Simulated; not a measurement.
# Band gap of BaSrTi2O6 (perovskite [001] superlattice) (P4mm) from density functionals to GW, part 2 of 2

Aim: the gap of BaSrTi2O6 (perovskite [001] superlattice) (P4mm) at several levels of theory on one structure, with the time that each takes.

Density functionals, hybrids and G0W0, plane waves, PAW. Known limits of the many-body steps: finite bands, screening cutoff and k mesh; no spin-orbit coupling in G0W0.

So far. Step 3 (PBEsol+SOC on the 6×6×4 mesh): Over mesh and listed points the gap is 1.855 eV, from k = (0.500, 0.500, 0.000) to k = Γ. The least direct gap found is 2.205 eV, at k = Γ. PBEsol+SOC against PBEsol: 1.855 − 1.856 = −0.001 eV, with the same mesh, set of files (read in its fully relativistic form for the spin-orbit run) and cutoff, and both edges at the same k points.

The structure was built from a prototype and need not be the compound's stable phase.

### 5. G0W0@PBEsol, 6×6×4 mesh, 411 empty bands, screening to 130 eV, PAW set soft_1 files

G0W0 replaces the xc potential by a self-energy built once from the orbitals of the start. Levels are corrected in the window of bands that the input names, at points of the mesh.

This step: G0W0 on PBEsol, plane waves, PAW; PAW set soft_1.

input.yaml

```yaml
crystal:
  lattice:
    - [3.9242187103, 0.0, 0.0]
    - [0.0, 3.9242187103, 0.0]
    - [0.0, 0.0, 7.9315891153]
  atoms:
    - { symbol: Sr, position: [0.0, 0.0, 0.1282431578] }
    - { symbol: O, position: [0.5, 0.5, 0.1181215293] }
    - { symbol: Ti, position: [0.5, 0.5, 0.3763421795] }
    - { symbol: O, position: [0.5, 0.0, 0.3600198358] }
    - { symbol: O, position: [0.0, 0.5, 0.3600198358] }
    - { symbol: Ba, position: [0.0, 0.0, 0.6260799679] }
    - { symbol: O, position: [0.5, 0.5, 0.6139620411] }
    - { symbol: Ti, position: [0.5, 0.5, 0.886394246] }
    - { symbol: O, position: [0.5, 0.0, 0.8753886348] }
    - { symbol: O, position: [0.0, 0.5, 0.8753886348] }
kpoints:
  mp_grid: { grid: [6, 6, 4] }
hamiltonian:
  xc: pbesol
  pseudopotentials: { kind: paw, paw: { folder: soft_1 }, xc_functional: pbe }
scf:
  occupations: { method: fixed }
gw:
  n_empty_bands: 411
  ecut_chi: 130.0
  qp_bands: [v3, c3]
  qp_kpoints: band_edges
  screening: { model: contour_deformation }
```

Launch:

```sh
> dft run input.yaml --threads 3 --pin off --max-ram 92160MiB --backend cuda --events-out ev --progress --plain --runs-dir out --devices 1 --max-vram 13GiB
```

Numbers of over 12 decimals in the logs are rounded to 6 here.

The program printed:

```text
GPUs: using 1 of 1 available (devices: 1).
[...]
GPU FFT provider: cuFFT
GPU libraries: cuBLAS 13.8.2, cuFFT 12.4.0, cuSOLVER 12.3.4
Crystal: 10 atoms, lattice volume = 122.142 Å³
Basis set: ecut = 420 eV, 2403 PW (Γ)
Bands: 50, of which v1, the nominal top of the filled ones, is band 40 counted from 1 (39 counted from 0)
Symmetry: 8 space group operations
[...]
k-points: 30 of 144 (time reversal used)
[...]
1    39      9.7679   -25.7731     4.2955   -21.1261  0.7302     9.4141     9.4164  root
[...]
29    40     10.1890   -25.8719     4.7239   -20.7760  0.7214     9.8143     9.8170  root
    29    41     14.2627   -14.6702    -7.3009   -23.2881  0.6908    15.6399    15.5797  root
    29    42     14.2627   -14.6702    -7.3009   -23.2881  0.6908    15.6399    15.5797  root
    29    43     14.3029   -14.5852    -7.3719   -23.2729  0.6887    15.6806    15.6187  root
[key lines of the parts left out:]
SCF converged after 11 iterations
Free energy (F): -17684.902248 eV
Fermi energy:    10.205847 eV
```

Wall time 2.6 min (1 × NVIDIA H100 80GB HBM3 (shared by 6 runs) with 3 threads of AMD EPYC 7R13 (Zen 3), shared host); peak memory 2.8 GiB; 4.7 min of CPU time.

This step gave:

| Item | Value |
| --- | --- |
| bands summed | 451 |
| RPA ε∞ on this mesh (eigenvalues) | 5.732, 6.160, 6.160 |
| plane waves in the screening matrix | 419 |
| G0W0 gap over the corrected points | 3.508 eV |
| k of the valence top | -0.5, -0.5, 0 |
| k of the conduction bottom | 0, 0, 0 |
| starting gap on the mesh | 1.856 eV |
| Z at the valence top | 0.7216 |
| Z at the conduction bottom | 0.7440 |
| least direct G0W0 gap over the corrected points | 3.869 eV |

Over 23 of 30 irreducible mesh points the G0W0 gap is 3.508 eV, from k = (-0.500, -0.500, 0.000) to k = Γ. The PBEsol gap of this run on the mesh is 1.856 eV. The two states that bound the G0W0 gap lie that far apart at the start, so the correction of the gap is 3.508 − 1.856 = +1.652 eV.

### 6. All levels together

Each gap is the least one over the points named; times are wall times on shared hosts, not benchmarks. A G0W0 time includes the run's own self-consistent start. Runs with listed points see these and the mesh alone, so an edge that moves elsewhere is missed. Rows marked * are further runs, not shown as steps, whose inputs differ from the G0W0 step on the same start in the columns given; solver thresholds can differ too. Symmetry makes (0.500, 0.500, 0.000) and (-0.500, -0.500, 0.000) one point.

| level | mesh | files, cutoff | bands summed, screening | points | gap (eV) | valence top | conduction bottom | least direct gap (eV) | time |
| --- | --- | --- | --- | --- | --- | --- | --- | --- | --- |
| PBEsol | 6×6×4 | soft_1 PAW, 420 eV | - | mesh and path | 1.856 | (0.500, 0.500, 0.000) | Γ | 2.241 | 15 s |
| PBEsol+SOC | 6×6×4 | soft_1 PAW, 420 eV | - | mesh and listed points | 1.855 | (0.500, 0.500, 0.000) | Γ | 2.205 | 11 s |
| HSE06 | 4×4×2 | soft_1 PAW, 420 eV | - | mesh and listed points | 3.352 | (0.500, 0.500, 0.000) | Γ | 3.735 | 19 s |
| G0W0@PBEsol* | 6×6×4 | soft_1 PAW, 420 eV | 144, 52 eV | 23 of 30 irreducible mesh points | 3.713 | (-0.500, -0.500, 0.000) | Γ | 4.033 | 40 s |
| G0W0@PBEsol | 6×6×4 | soft_1 PAW, 420 eV | 451, 130 eV | 23 of 30 irreducible mesh points | 3.508 | (-0.500, -0.500, 0.000) | Γ | 3.869 | 2.6 min |

### 7. Results

- PBEsol, over mesh and path: 1.856 eV
- PBEsol+SOC, over mesh and listed points: 1.855 eV
- HSE06, over mesh and listed points: 3.352 eV
- G0W0@PBEsol (451 bands, 6×6×4), over 23 of 30 irreducible mesh points: 3.508 eV
- known limits: finite bands, screening cutoff and k mesh; no spin-orbit coupling in G0W0

In words: The rows run from 1.855 eV (PBEsol+SOC) to 3.713 eV (G0W0@PBEsol (144 bands, 6×6×4)). They differ in mesh, bands and screening cutoff of G0W0 and the points over which the gap was sought as well as in level, so only pairs that share these are like for like. PBEsol+SOC against PBEsol: 1.855 − 1.856 = −0.001 eV, with the same mesh, set of files (read in its fully relativistic form for the spin-orbit run) and cutoff, and both edges at the same k points. The spin-orbit run sees mesh and listed points alone, so its gap is an upper bound: the coupling can move an edge off these points, the more so as this crystal has no centre of inversion, and the change over the zone, its sign included where it is small, is not known. G0W0@PBEsol (451 bands, 6×6×4) moves the gap of its own start on the mesh by 3.508 − 1.856 = +1.652 eV, between the same two levels. Both edges that PBEsol shows over mesh and path lie at k points where levels were corrected. Levels at other points were not corrected, so a lower G0W0 gap elsewhere in the zone is not ruled out. What spin-orbit coupling does to the G0W0 levels was not computed, so no sum with the G0W0 gap is formed. For G0W0@PBEsol: from 144 bands and 52 eV to 451 bands and 130 eV the gap moves by 3.508 − 3.713 = −0.205 eV; bands and screening cutoff rise together, so their parts are not told apart. Two runs can't test a law of convergence, so the limit is not known. The G0W0 runs are scalar-relativistic. No pair of G0W0 runs that differ in the mesh alone is shown (6×6×4 is a supercell whose nearest images lie 24 Å apart), so the error from the mesh is not known here. G0W0 is shown with one set of atomic data (soft_1 PAW), so the error from the files is not known here.

[Paths, hosts, dates, memory and timing lines, banners, echoed tables and standing remarks are left out of the program output.]

[Logs are printed without paths, hosts, clocks, repeated set-up lines and the standing remarks that a program may print on its own settings, such as how far it seeks lower states.]

[Runs of the session that timed out or met a known fault of the program may be left out.]

[Cells called generated may have been cut or substituted from an entry of the Crystallography Open Database or the Materials Project.]

[Hosts, paths, dates, database ids (printed as entryN), source tags and the programs' standing remarks are cut or masked in the printed files.]

[Where an RPA ε∞ is given, it is that of the G0W0 mesh and is not shown converged in it. Names of k-points follow the symmetry that the program found, which can be lower than the space group named. Band edges on a path are those of the sampled points; other points can move an edge, and change direct to indirect where valleys lie close.]

[Hybrid gaps are those of their k-mesh and are not shown converged in it.]
